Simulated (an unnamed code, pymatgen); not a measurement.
# Simulating diffraction from RbRu2N2

Wanted: positions, intensities and indices of the lines of RbRu2N2. A made-up structure: cell and coordinates come from a PBE relaxation of a made-up starting structure.

Library: pymatgen 2026.9.24; kinematic powder X-ray diffraction, neutral independent atoms without anomalous dispersion, Lorentz-polarisation factor of an unpolarised beam without monochromator. For the neutron runs: kinematic powder neutron diffraction, constant wavelength, bound coherent scattering lengths of natural elements, Lorentz factor 1/(sin² θ cos θ), nuclear scattering alone.

## Run 1: Cu Kα (mean) X-rays, λ = 1.54184 Å

Contents of run.py:

```python
from pymatgen.analysis.diffraction.xrd import XRDCalculator
from pymatgen.core import Lattice, Structure

s = Structure.from_spacegroup(
    "I4/mmm", Lattice.tetragonal(3.68897, 12.31495),
    ["Ru", "Rb", "N"],
    [[0.5, 0, 0.25],
     [0, 0, 0],
     [0.5, 0.5, 0.17292]], tol=1e-3)
print(s.composition.formula, "|", len(s), "sites | density %.3f g/cm^3" % s.density)
calc = XRDCalculator(wavelength="CuKa")
pat = calc.get_pattern(s, two_theta_range=(5, 80))
print("two_theta,d_spacing,intensity,reflections")
for tt, d, i, hkls in zip(pat.x, pat.d_hkls, pat.y, pat.hkls):
    if i < 0.5:
        continue
    print(f"{tt:.3f},{d:.4f},{i:.2f}," + " ".join("(" + " ".join(map(str, h["hkl"])) + ")x%d" % h["multiplicity"] for h in hkls))
```

```console
$ python run.py
```

```text
Rb2 Ru4 N4 | 10 sites | density 6.255 g/cm^3
two_theta,d_spacing,intensity,reflections
14.385,6.1575,67.91,(0 0 2)x2
25.201,3.5338,19.70,(1 0 1)x8
29.003,3.0787,51.94,(0 0 4)x2
32.636,2.7438,24.73,(1 0 3)x8
34.380,2.6085,7.03,(1 1 0)x4
37.443,2.4019,100.00,(1 1 2)x8
44.123,2.0525,1.87,(0 0 6)x2
44.216,2.0484,3.93,(1 0 5)x8
45.580,1.9902,12.22,(1 1 4)x8
49.412,1.8445,28.79,(2 0 0)x4
51.737,1.7669,8.90,(2 0 2)x8
56.259,1.6352,4.50,(2 1 1)x16
57.101,1.6130,36.51,(1 1 6)x8
58.088,1.5879,2.31,(1 0 7)x8
58.317,1.5823,28.25,(2 0 4)x8
60.106,1.5394,6.08,(0 0 8)x2
60.479,1.5308,7.15,(2 1 3)x16
68.379,1.3719,2.13,(2 0 6)x8
68.449,1.3707,2.33,(2 1 5)x16
71.113,1.3257,3.37,(1 1 8)x8
72.468,1.3042,8.76,(2 2 0)x4
73.871,1.2829,1.88,(1 0 9)x8
74.342,1.2759,2.79,(2 2 2)x8
77.512,1.2315,0.54,(0 0 10)x2
78.109,1.2236,0.90,(3 0 1)x8
79.675,1.2034,1.90,(2 1 7)x16
79.873,1.2009,11.29,(2 2 4)x8
```

Time and hardware: 1.6 s on 4 threads of Arm Neoverse V1, on a shared host, peak memory 0.17 GiB.

27 lines are printed; the strongest is 112 at 37.44° (d = 2.402 Å).

## Run 2: Cu Kα (mean) X-rays, λ = 1.54184 Å

Changes to run.py:

```diff
@@ -6 +6 @@
-    ["Ru", "Rb", "N"],
+    [{"Ru": 0.9, "Rh": 0.1}, "Rb", "N"],
```

```console
$ python run.py
```

```text
Rb2 Ru3.6 Rh0.4 N4 | 10 sites | density 6.262 g/cm^3
two_theta,d_spacing,intensity,reflections
14.385,6.1575,68.13,(0 0 2)x2
25.201,3.5338,19.63,(1 0 1)x8
29.003,3.0787,51.93,(0 0 4)x2
32.636,2.7438,24.64,(1 0 3)x8
34.380,2.6085,7.08,(1 1 0)x4
37.443,2.4019,100.00,(1 1 2)x8
44.123,2.0525,1.88,(0 0 6)x2
44.216,2.0484,3.91,(1 0 5)x8
45.580,1.9902,12.27,(1 1 4)x8
49.412,1.8445,28.78,(2 0 0)x4
51.737,1.7669,8.94,(2 0 2)x8
56.259,1.6352,4.49,(2 1 1)x16
57.101,1.6130,36.50,(1 1 6)x8
58.088,1.5879,2.31,(1 0 7)x8
58.317,1.5823,28.25,(2 0 4)x8
60.106,1.5394,6.08,(0 0 8)x2
60.479,1.5308,7.13,(2 1 3)x16
68.379,1.3719,2.14,(2 0 6)x8
68.449,1.3707,2.32,(2 1 5)x16
71.113,1.3257,3.38,(1 1 8)x8
72.468,1.3042,8.76,(2 2 0)x4
73.871,1.2829,1.87,(1 0 9)x8
74.342,1.2759,2.80,(2 2 2)x8
77.512,1.2315,0.54,(0 0 10)x2
78.109,1.2236,0.90,(3 0 1)x8
79.675,1.2034,1.90,(2 1 7)x16
79.873,1.2009,11.29,(2 2 4)x8
```

Run time: 1.6 s on 4 threads of Arm Neoverse V1 (shared host), peak memory 0.17 GiB.

27 lines are printed; the strongest is 112 at 37.44° (d = 2.402 Å), with Rh in place of Ru, at the fixed cell, x = 0.1.

## Run 3: Cu Kα (mean) X-rays, λ = 1.54184 Å

Changes to run.py:

```diff
@@ -6 +6 @@
-    [{"Ru": 0.9, "Rh": 0.1}, "Rb", "N"],
+    [{"Ru": 0.8, "Rh": 0.2}, "Rb", "N"],
```

```console
$ python run.py
```

```text
Rb2 Ru3.2 Rh0.8 N4 | 10 sites | density 6.269 g/cm^3
two_theta,d_spacing,intensity,reflections
14.385,6.1575,68.35,(0 0 2)x2
25.201,3.5338,19.55,(1 0 1)x8
29.003,3.0787,51.92,(0 0 4)x2
32.636,2.7438,24.55,(1 0 3)x8
34.380,2.6085,7.13,(1 1 0)x4
37.443,2.4019,100.00,(1 1 2)x8
44.123,2.0525,1.90,(0 0 6)x2
44.216,2.0484,3.90,(1 0 5)x8
45.580,1.9902,12.32,(1 1 4)x8
49.412,1.8445,28.77,(2 0 0)x4
51.737,1.7669,8.98,(2 0 2)x8
56.259,1.6352,4.47,(2 1 1)x16
57.101,1.6130,36.49,(1 1 6)x8
58.088,1.5879,2.30,(1 0 7)x8
58.317,1.5823,28.25,(2 0 4)x8
60.106,1.5394,6.08,(0 0 8)x2
60.479,1.5308,7.10,(2 1 3)x16
68.379,1.3719,2.16,(2 0 6)x8
68.449,1.3707,2.31,(2 1 5)x16
71.113,1.3257,3.40,(1 1 8)x8
72.468,1.3042,8.75,(2 2 0)x4
73.871,1.2829,1.87,(1 0 9)x8
74.342,1.2759,2.82,(2 2 2)x8
77.512,1.2315,0.55,(0 0 10)x2
78.109,1.2236,0.90,(3 0 1)x8
79.675,1.2034,1.89,(2 1 7)x16
79.873,1.2009,11.29,(2 2 4)x8
```

Time and hardware: 1.6 s on 4 threads of Arm Neoverse V1, on a shared host, peak memory 0.17 GiB.

27 lines are printed; the strongest is 112 at 37.44° (d = 2.402 Å), with Rh in place of Ru, at the fixed cell, x = 0.2.

## Run 4: Cu Kα (mean) X-rays, λ = 1.54184 Å

Changes to run.py:

```diff
@@ -6 +6 @@
-    [{"Ru": 0.8, "Rh": 0.2}, "Rb", "N"],
+    [{"Ru": 0.7, "Rh": 0.3}, "Rb", "N"],
```

```console
$ python run.py
```

```text
Rb2 Ru2.8 Rh1.2 N4 | 10 sites | density 6.276 g/cm^3
two_theta,d_spacing,intensity,reflections
14.385,6.1575,68.57,(0 0 2)x2
25.201,3.5338,19.48,(1 0 1)x8
29.003,3.0787,51.91,(0 0 4)x2
32.636,2.7438,24.46,(1 0 3)x8
34.380,2.6085,7.19,(1 1 0)x4
37.443,2.4019,100.00,(1 1 2)x8
44.123,2.0525,1.91,(0 0 6)x2
44.216,2.0484,3.88,(1 0 5)x8
45.580,1.9902,12.38,(1 1 4)x8
49.412,1.8445,28.76,(2 0 0)x4
51.737,1.7669,9.02,(2 0 2)x8
56.259,1.6352,4.45,(2 1 1)x16
57.101,1.6130,36.48,(1 1 6)x8
58.088,1.5879,2.29,(1 0 7)x8
58.317,1.5823,28.26,(2 0 4)x8
60.106,1.5394,6.08,(0 0 8)x2
60.479,1.5308,7.07,(2 1 3)x16
68.379,1.3719,2.17,(2 0 6)x8
68.449,1.3707,2.30,(2 1 5)x16
71.113,1.3257,3.41,(1 1 8)x8
72.468,1.3042,8.75,(2 2 0)x4
73.871,1.2829,1.86,(1 0 9)x8
74.342,1.2759,2.83,(2 2 2)x8
77.512,1.2315,0.55,(0 0 10)x2
78.109,1.2236,0.89,(3 0 1)x8
79.675,1.2034,1.88,(2 1 7)x16
79.873,1.2009,11.30,(2 2 4)x8
```

Run time: 1.5 s on 4 threads of Arm Neoverse V1, with other jobs on the host, peak memory 0.17 GiB.

27 lines are printed; the strongest is 112 at 37.44° (d = 2.402 Å), with Rh in place of Ru, at the fixed cell, x = 0.3.

## Run 5: neutrons of λ = 1.5402 Å

run.py:

```python
from pymatgen.analysis.diffraction.neutron import NDCalculator
from pymatgen.core import Lattice, Structure

s = Structure.from_spacegroup(
    "I4/mmm", Lattice.tetragonal(3.68897, 12.31495),
    ["Ru", "Rb", "N"],
    [[0.5, 0, 0.25],
     [0, 0, 0],
     [0.5, 0.5, 0.17292]], tol=1e-3)
print(s.composition.formula, "|", len(s), "sites | density %.3f g/cm^3" % s.density)
calc = NDCalculator(wavelength=1.5402)
pat = calc.get_pattern(s, two_theta_range=(10, 80))
from math import pi
print("  2theta        Q        d        I  hkl")
for tt, d, i, hkls in zip(pat.x, pat.d_hkls, pat.y, pat.hkls):
    if i >= 1:
        print(f"{tt:8.3f} {2 * pi / d:8.4f} {d:8.4f} {i:8.2f}  " + " ".join("(" + " ".join(map(str, h["hkl"])) + ")x%d" % h["multiplicity"] for h in hkls))
```

```console
$ python run.py
```

```text
Rb2 Ru4 N4 | 10 sites | density 6.255 g/cm^3
  2theta        Q        d        I  hkl
  14.369   1.0204   6.1575    57.04  (0 0 2)x2
  28.971   2.0408   3.0787     9.87  (0 0 4)x2
  32.600   2.2899   2.7438   100.00  (1 0 3)x8
  34.342   2.4087   2.6085     9.50  (1 1 0)x4
  37.402   2.6160   2.4019    13.10  (1 1 2)x8
  44.074   3.0612   2.0525     2.77  (0 0 6)x2
  44.167   3.0674   2.0484     2.42  (1 0 5)x8
  45.529   3.1571   1.9902    15.53  (1 1 4)x8
  49.356   3.4065   1.8445    57.53  (2 0 0)x4
  51.678   3.5560   1.7669    20.71  (2 0 2)x8
  57.035   3.8953   1.6130    88.65  (1 1 6)x8
  58.249   3.9710   1.5823    11.56  (2 0 4)x8
  60.408   4.1046   1.5308    69.13  (2 1 3)x16
  68.296   4.5799   1.3719     5.55  (2 0 6)x8
  68.366   4.5840   1.3707     2.42  (2 1 5)x16
  71.026   4.7394   1.3257    18.21  (1 1 8)x8
  72.379   4.8175   1.3042    32.39  (2 2 0)x4
  73.779   4.8976   1.2829    24.18  (1 0 9)x8
  74.250   4.9244   1.2759    12.19  (2 2 2)x8
  79.771   5.2319   1.2009     7.58  (2 2 4)x8
```

It took 1.5 s on 4 threads of Arm Neoverse V1, on a shared host, peak memory 0.17 GiB.

20 lines are printed; the strongest is 103 at 32.60° (d = 2.744 Å).

**Reading.** The cell of run 1 is tetragonal, I4/mmm. All indices obey h+k+l=2n, so the lattice is body-centred (I). The space group sets no further condition on zones or rows. Absences alone leave I4, I-4, I4/m, I422, I4mm, I-4m2, I-42m and I4/mmm; intensities must choose among them.

[Logs are printed without paths, hosts, clocks, repeated set-up lines and the standing remarks that a program may print on its own settings, such as how far it seeks lower states.]

[A formula made up here can match a known compound.]
